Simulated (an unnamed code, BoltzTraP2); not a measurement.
# LiScSe2 (invented, CuAu-ordered zincblende type): band edges, effective masses and transport, part 2 of 3

Wanted: the gap, valleys, effective masses and constant-relaxation-time transport of LiScSe2 (invented, CuAu-ordered zincblende type).

unnamed code; DFT PBE, scalar-relativistic, plane waves, PAW.

So far, gap on the ground-state mesh (eV): step 2 (a first look on a coarse mesh) 2.26; step 3 (relaxing cell and atoms) 2.44; step 4 (relaxing cell and atoms, k-mesh 6×6×6, smearing width 0.02 eV) 2.41. The relaxed cell has a = 4.209, c = 6.029 Å (conventional setting).

### Step 6. Band mesh and path

Transport needs the bands over the whole zone. They are solved at fixed density on 14×14×10 points, with empty bands.

File input.yaml:

```yaml
crystal:
  lattice:
    - [4.2094025583, 0.0, 0.0]
    - [0.0, 4.2094025583, 0.0]
    - [0.0, 0.0, 6.0285056641]
  atoms:
    - { symbol: Li, position: [0.0, 0.0, 0.0] }
    - { symbol: Sc, position: [0.5, 0.5, 0.5] }
    - { symbol: Se, position: [0.0, 0.5, 0.2519319851] }
    - { symbol: Se, position: [0.5, 0.0, 0.7480680149] }
kpoints:
  mp_grid: { grid: [6, 6, 6] }
  band_path:
    path:
      - [[0.0, 0.0, 0.0], [0.0, 0.5, 0.0], [0.5, 0.5, 0.0], [0.0, 0.0, 0.0], [0.0, 0.0, 0.5], [0.0, 0.5, 0.5], [0.5, 0.5, 0.5], [0.0, 0.0, 0.5]]
      - [[0.0, 0.5, 0.0], [0.0, 0.5, 0.5]]
      - [[0.5, 0.5, 0.0], [0.5, 0.5, 0.5]]
    npoints: 8
hamiltonian:
  xc: pbe
scf:
  occupations: { method: gaussian, width: 0.01 }
  n_extra_bands: 10
output:
  eigenvalues: true
  boltztrap: { nscf_kmesh: [14, 14, 10] }
checkpoint:
  read: start.run
  write: ck
  compress: false
  write_wavefunctions: false
  write_every: 100000
```

Command:

```bash
> dft run input.yaml --threads 2 --pin off --max-ram 5120MiB --backend cpu --events-out ev --progress --plain --runs-dir out
```

Numbers of over 12 decimals in the logs are rounded to 6 here.

Output:

```text
Warning: checkpoint.read: basis.xc_grid differs: saved 2, current 1 (points along each axis for each point of the dense box; where the key is left out runs that use forces, runs that use the stress, dielectric runs by a finite field, finite-displacement phonons, runs of phonons.displacement_patterns under a GGA or a meta-GGA, phonons by method: dfpt, dielectric runs by the response, runs on support functions, runs on [...]
[...]
Crystal: 4 atoms, lattice volume = 106.820 Å³
Basis set: ecut = 420 eV, 2073 PW (Γ)
Bands: 33, of which v1, the nominal top of the filled ones, is band 23 counted from 1 (22 counted from 0)
Symmetry: 8 space group operations
[...]
k-points: 40 of 216 (time reversal used)
[...]
SCF iter   1: F=—  HF=-13284.373622 eV  |F-HF|=—  |Δ(HF+E_count)|=         —  Δρ=5.10e-7  dr2=4.33e-10  ethr=1.15e-7  ⟨swp⟩=3.0  Hψ=8509  notcnv=0
eigensolver tolerance schedule: the retry pair's looser diagonalisation over-reported the residual by 121752.86 of it (diagonalisation noise at an unbounded share of the residual, at the tolerance the schedule requests for it); recorded, not acted on — ethr = c·dr2/N_el stays at c = 1.0e-1
[...]
SCF iter   2: F=-13284.373622 eV  HF=-13284.373622 eV  |F-HF|=3.64e-12  |Δ(HF+E_count)|=   7.52e-8  Δρ=3.93e-7  dr2=1.89e-10  ethr=1.00e-12  ⟨swp⟩=5.1  Hψ=4109  notcnv=0
SCF 1 converged in 2 iterations: F = -13284.373622 eV  dr2 = 1.89e-10
[...]
NSCF: frozen V_eff on 75 k-points
[...]
SCF converged after 2 iterations
Free energy (F): -13284.373622 eV
[...]
Internal energy: -13284.373622 eV  (E = F + TS)
E sigma→0 (E₀):  -13284.373622 eV
Fermi energy:    5.123592 eV
[...]
--- Band table (eV; the first three rows and the last of 40) ---
  k-point 0: bands = [... 19 lower, 2.8749, 3.2597, 3.7542, 3.7542, 6.8971, 7.0174, 7.3301, 7.7224, ... 6 higher]
  k-point 1: bands = [... 19 lower, 2.8480, 3.1115, 3.7976, 3.7976, 6.8390, 7.0185, 7.3410, 8.1957, ... 6 higher]
  k-point 2: bands = [... 19 lower, 2.7999, 2.7999, 3.8795, 3.8795, 6.7706, 7.0209, 7.6154, 8.5542, ... 6 higher]
  k-point 39: bands = [... 19 lower, 2.4262, 2.9215, 3.0792, 3.0792, 6.4691, 6.4691, 7.2067, 7.2091, ... 6 higher]
```

Elapsed: 30 s, on 2 threads of Arm Neoverse V2, shared host; peak memory 0.6 GiB; 59 s of CPU time.

Electronic bands along the path, in eV, zero at the Fermi level of the run; v1 is the highest filled band, c1 the lowest empty one:

| point | v4 | v3 | v2 | v1 | c1 | c2 | c3 | c4 |
| --- | --- | --- | --- | --- | --- | --- | --- | --- |
| Γ | -2.25 | -1.86 | -1.37 | -1.37 | 1.77 | 1.89 | 2.21 | 2.60 |
| halfway | -2.27 | -2.17 | -1.86 | -1.36 | 1.74 | 1.98 | 2.12 | 3.17 |
| X | -2.56 | -2.09 | -2.02 | -1.36 | 1.84 | 2.18 | 2.23 | 2.32 |
| halfway | -2.27 | -2.13 | -1.99 | -1.71 | 1.37 | 1.69 | 2.07 | 2.28 |
| M | -2.12 | -1.92 | -1.92 | -1.77 | 1.22 | 1.22 | 2.05 | 2.10 |
| halfway | -2.48 | -2.22 | -1.85 | -1.77 | 1.43 | 1.85 | 2.13 | 3.03 |
| Γ | -2.25 | -1.86 | -1.37 | -1.37 | 1.77 | 1.89 | 2.21 | 2.60 |
| halfway | -2.30 | -2.17 | -1.28 | -1.28 | 1.67 | 1.90 | 2.33 | 3.46 |
| Z | -2.35 | -2.35 | -1.21 | -1.21 | 1.63 | 1.90 | 2.70 | 3.35 |
| halfway | -2.24 | -2.12 | -1.56 | -1.26 | 1.61 | 1.98 | 2.69 | 3.02 |
| R | -2.12 | -2.05 | -1.46 | -1.32 | 1.80 | 2.07 | 2.34 | 2.93 |
| halfway | -2.50 | -2.03 | -2.00 | -1.58 | 1.58 | 1.69 | 2.11 | 2.50 |
| A | -2.70 | -2.20 | -2.04 | -2.04 | 1.35 | 1.35 | 2.08 | 2.08 |
| halfway | -2.36 | -2.36 | -1.78 | -1.46 | 1.57 | 1.96 | 2.01 | 2.95 |
| Z | -2.35 | -2.35 | -1.21 | -1.21 | 1.63 | 1.90 | 2.70 | 3.35 |
| jump to X | -2.56 | -2.09 | -2.02 | -1.36 | 1.84 | 2.18 | 2.23 | 2.32 |
| halfway | -2.25 | -2.10 | -1.70 | -1.34 | 1.81 | 2.15 | 2.33 | 2.52 |
| R | -2.12 | -2.05 | -1.46 | -1.32 | 1.80 | 2.07 | 2.34 | 2.93 |
| jump to M | -2.12 | -1.92 | -1.92 | -1.77 | 1.22 | 1.22 | 2.05 | 2.10 |
| halfway | -2.34 | -1.98 | -1.98 | -1.97 | 1.29 | 1.29 | 2.05 | 2.24 |
| A | -2.70 | -2.20 | -2.04 | -2.04 | 1.35 | 1.35 | 2.08 | 2.08 |

The path shows an indirect gap of 2.38 eV (valence top at Z, conduction bottom between X and M). The least direct gap is 2.84 eV.

### Step 7. Locating the extrema

An extremum need not lie on a mesh point. Small steps around each candidate give slope and curvature, and a Newton step moves towards the true extremum.

input.yaml, the sections that differ from step 6:

```yaml
kpoints:
  mp_grid: { grid: [6, 6, 6] }
output:
  eigenvalues: true
  eigenstates:
    kpoints:
      - [0.357142857, -0.5, 0.0]
      - [0.392055345, -0.5, 0.0]
      - [0.357142857, -0.465087513, 0.0]
      - [0.357142857, -0.5, 0.05]
      - [0.381829714, -0.475313143, 0.0]
      - [0.381829714, -0.524686857, 0.0]
      - [0.381829714, -0.5, 0.035355339]
      - [0.381829714, -0.5, -0.035355339]
      - [0.357142857, -0.475313143, 0.035355339]
      - [0.357142857, -0.475313143, -0.035355339]
      - [0.32223037, -0.5, 0.0]
      - [0.357142857, -0.534912487, 0.0]
      - [0.357142857, -0.5, -0.05]
      - [0.332456001, -0.524686857, 0.0]
      - [0.332456001, -0.475313143, 0.0]
      - [0.332456001, -0.5, -0.035355339]
      - [0.332456001, -0.5, 0.035355339]
      - [0.357142857, -0.524686857, -0.035355339]
      - [0.357142857, -0.524686857, 0.035355339]
# crystal, hamiltonian, scf, checkpoint: as in step 6
```

Output:

```text
[...]
Crystal: 4 atoms, lattice volume = 106.820 Å³
Basis set: ecut = 420 eV, 2073 PW (Γ)
Bands: 33, of which v1, the nominal top of the filled ones, is band 23 counted from 1 (22 counted from 0)
Symmetry: 8 space group operations
[...]
k-points: 40 of 216 (time reversal used)
[...]
SCF iter   2: F=-13284.373622 eV  HF=-13284.373622 eV  |F-HF|=3.64e-12  |Δ(HF+E_count)|=   7.52e-8  Δρ=3.93e-7  dr2=1.89e-10  ethr=1.00e-12  ⟨swp⟩=5.1  Hψ=4109  notcnv=0
SCF 1 converged in 2 iterations: F = -13284.373622 eV  dr2 = 1.89e-10
[...]
SCF converged after 2 iterations
Free energy (F): -13284.373622 eV
[...]
Internal energy: -13284.373622 eV  (E = F + TS)
E sigma→0 (E₀):  -13284.373622 eV
Fermi energy:    5.123592 eV
[...]
--- Band table (eV; the first three rows and the last of 40) ---
  k-point 0: bands = [... 19 lower, 2.8749, 3.2597, 3.7542, 3.7542, 6.8971, 7.0174, 7.3301, 7.7224, ... 6 higher]
  k-point 1: bands = [... 19 lower, 2.8480, 3.1115, 3.7976, 3.7976, 6.8390, 7.0185, 7.3410, 8.1957, ... 6 higher]
  k-point 2: bands = [... 19 lower, 2.7999, 2.7999, 3.8795, 3.8795, 6.7706, 7.0209, 7.6154, 8.5542, ... 6 higher]
  k-point 39: bands = [... 19 lower, 2.4262, 2.9215, 3.0792, 3.0792, 6.4691, 6.4691, 7.2067, 7.2091, ... 6 higher]
```

The job ended after 5.9 s (2 threads; peak memory 0.4 GiB).

### Step 8. Locating the extrema

input.yaml, the sections that differ from step 7:

```yaml
output:
  eigenvalues: true
  eigenstates:
    kpoints:
      - [0.38450365, -0.5, 0.0]
      - [0.396141146, -0.5, 0.0]
      - [0.38450365, -0.488362504, 0.0]
      - [0.38450365, -0.5, 0.016666667]
      - [0.392732602, -0.491771048, 0.0]
      - [0.392732602, -0.508228952, 0.0]
      - [0.392732602, -0.5, 0.011785113]
      - [0.392732602, -0.5, -0.011785113]
      - [0.38450365, -0.491771048, 0.011785113]
      - [0.38450365, -0.491771048, -0.011785113]
      - [0.372866154, -0.5, 0.0]
      - [0.38450365, -0.511637496, 0.0]
      - [0.38450365, -0.5, -0.016666667]
      - [0.376274698, -0.508228952, 0.0]
      - [0.376274698, -0.491771048, 0.0]
      - [0.376274698, -0.5, -0.011785113]
      - [0.376274698, -0.5, 0.011785113]
      - [0.38450365, -0.508228952, -0.011785113]
      - [0.38450365, -0.508228952, 0.011785113]
# crystal, kpoints, hamiltonian, scf, checkpoint: as in step 7
```

Output:

```text
[...]
Crystal: 4 atoms, lattice volume = 106.820 Å³
Basis set: ecut = 420 eV, 2073 PW (Γ)
Bands: 33, of which v1, the nominal top of the filled ones, is band 23 counted from 1 (22 counted from 0)
Symmetry: 8 space group operations
[...]
k-points: 40 of 216 (time reversal used)
[...]
--- Band table (eV; the first three rows and the last of 40) ---
  k-point 0: bands = [... 19 lower, 2.8749, 3.2597, 3.7542, 3.7542, 6.8971, 7.0174, 7.3301, 7.7224, ... 6 higher]
  k-point 1: bands = [... 19 lower, 2.8480, 3.1115, 3.7976, 3.7976, 6.8390, 7.0185, 7.3410, 8.1957, ... 6 higher]
  k-point 2: bands = [... 19 lower, 2.7999, 2.7999, 3.8795, 3.8795, 6.7706, 7.0209, 7.6154, 8.5542, ... 6 higher]
  k-point 39: bands = [... 19 lower, 2.4262, 2.9215, 3.0792, 3.0792, 6.4691, 6.4691, 7.2067, 7.2091, ... 6 higher]
[key lines of the parts left out:]
SCF converged after 2 iterations
Free energy (F): -13284.373622 eV
Fermi energy:    5.123592 eV
```

Run time: 6 s. Hardware: 2 threads; peak memory 0.39 GiB.

### Step 9. Effective masses

Central differences along 13 directions give the curvature at each extremum. Two step lengths are used, which the caption names.

input.yaml, the sections that differ from step 8:

```yaml
output:
  eigenvalues: true
  eigenstates:
    kpoints:
      - [0.386041981, -0.5, 0.0]
      - [0.391401558, -0.5, 0.0]
      - [0.386041981, -0.494640422, 0.0]
      - [0.386041981, -0.5, 0.007675732]
      - [0.389831774, -0.496210206, 0.0]
      - [0.389831774, -0.503789794, 0.0]
      - [0.389831774, -0.5, 0.005427562]
      - [0.389831774, -0.5, -0.005427562]
      [... 204 more points cut here ...]
# crystal, kpoints, hamiltonian, scf, checkpoint: as in step 8
```

Output:

```text
[...]
Crystal: 4 atoms, lattice volume = 106.820 Å³
Basis set: ecut = 420 eV, 2073 PW (Γ)
Bands: 33, of which v1, the nominal top of the filled ones, is band 23 counted from 1 (22 counted from 0)
Symmetry: 8 space group operations
[...]
k-points: 40 of 216 (time reversal used)
[...]
SCF iter   2: F=-13284.373622 eV  HF=-13284.373622 eV  |F-HF|=3.64e-12  |Δ(HF+E_count)|=   7.52e-8  Δρ=3.93e-7  dr2=1.89e-10  ethr=1.00e-12  ⟨swp⟩=5.1  Hψ=4109  notcnv=0
SCF 1 converged in 2 iterations: F = -13284.373622 eV  dr2 = 1.89e-10
[...]
SCF converged after 2 iterations
Free energy (F): -13284.373622 eV
[...]
Internal energy: -13284.373622 eV  (E = F + TS)
E sigma→0 (E₀):  -13284.373622 eV
Fermi energy:    5.123592 eV
[...]
--- Band table (eV; the first three rows and the last of 40) ---
  k-point 0: bands = [... 19 lower, 2.8749, 3.2597, 3.7542, 3.7542, 6.8971, 7.0174, 7.3301, 7.7224, ... 6 higher]
  k-point 1: bands = [... 19 lower, 2.8480, 3.1115, 3.7976, 3.7976, 6.8390, 7.0185, 7.3410, 8.1957, ... 6 higher]
  k-point 2: bands = [... 19 lower, 2.7999, 2.7999, 3.8795, 3.8795, 6.7706, 7.0209, 7.6154, 8.5542, ... 6 higher]
  k-point 39: bands = [... 19 lower, 2.4262, 2.9215, 3.0792, 3.0792, 6.4691, 6.4691, 7.2067, 7.2091, ... 6 higher]
```

Run time: 26 s. Hardware: 2 threads; peak memory 0.59 GiB.

This step gave:

```yaml
gap: 2.383 eV
least_direct_gap_at_the_extrema: 2.836 eV
```

Principal masses from central differences at 0.008 and 0.03 1/Å; none where several bands meet, where no mass tensor could be fitted or where the gap at the point is too small for a parabola. Band extrema:

| band | point | k1 | k2 | k3 | valleys in the zone | degeneracy | E - E_VBM (eV) | direct gap there (eV) | m1 (m_e) | m2 (m_e) | m3 (m_e) | DOS mass of one valley (m_e) | conductivity mass (m_e) | non-parabolicity (1/eV) |
| --- | --- | --- | --- | --- | --- | --- | --- | --- | --- | --- | --- | --- | --- | --- |
| conduction | (0.39,-0.5,0) | 0.386 | -0.5 | 0 | 4 | 1 | 2.383 | 2.948 | 0.991 | 1.75 | 2.51 | 1.63 | 1.52 | - |
| conduction | Z | 0 | 0 | -0.5 | 1 | 1 | 2.836 | 2.836 | 7.02 | 7.02 | 9.01 | 7.63 | 7.58 | - |
| valence | Z | 0 | 0 | -0.5 | 1 | 2 | 0 | 2.836 | - | - | - | - | - | - |
| valence | M | -0.5 | -0.5 | 0 | 1 | 1 | -0.5616 | 2.985 | 1.09 | 14.4 | 14.4 | 6.08 | 2.83 | - |

Cartesian directions of the cell. Directional masses, by row:

| band | point | branch from the edge | offset from the edge (eV) | m along 100 (m_e) | m along 010 (m_e) | m along 001 (m_e) | m along 110 (m_e) | m along 101 (m_e) | m along 011 (m_e) | m along 111 (m_e) |
| --- | --- | --- | --- | --- | --- | --- | --- | --- | --- | --- |
| conduction | (0.39,-0.5,0) | 1 | 0 | 0.994 | 2.52 | 1.75 | 1.42 | 1.27 | 2.06 | 1.51 |
| conduction | Z | 1 | 0 | 7.07 | 7.07 | 9.08 | 7.01 | 7.89 | 7.89 | 7.55 |
| valence | Z | 1 | 0 | 8.26 | 8.26 | 2.71 | 3.18 | 4.09 | 4.09 | 3 |
| valence | Z | 2 | 0 | 0.686 | 0.686 | 2.71 | 0.789 | 1.09 | 1.09 | 1.03 |
| valence | M | 1 | 0 | 13.7 | 13.7 | 1.07 | 13.4 | 2.04 | 2.04 | 2.86 |

The refined gap is 2.383 eV, 27 meV under the value on the ground-state mesh, which misses an extremum.

(Part 2 of 3 ends here.)

[Launcher and loader lines and one remark on files are left out of these logs.]

[Logs are printed without paths, hosts, clocks, repeated set-up lines and the standing remarks that a program may print on its own settings, such as how far it seeks lower states.]

[Hosts, paths, dates, database ids (printed as entryN), source tags and the programs' standing remarks are cut or masked in the printed files.]
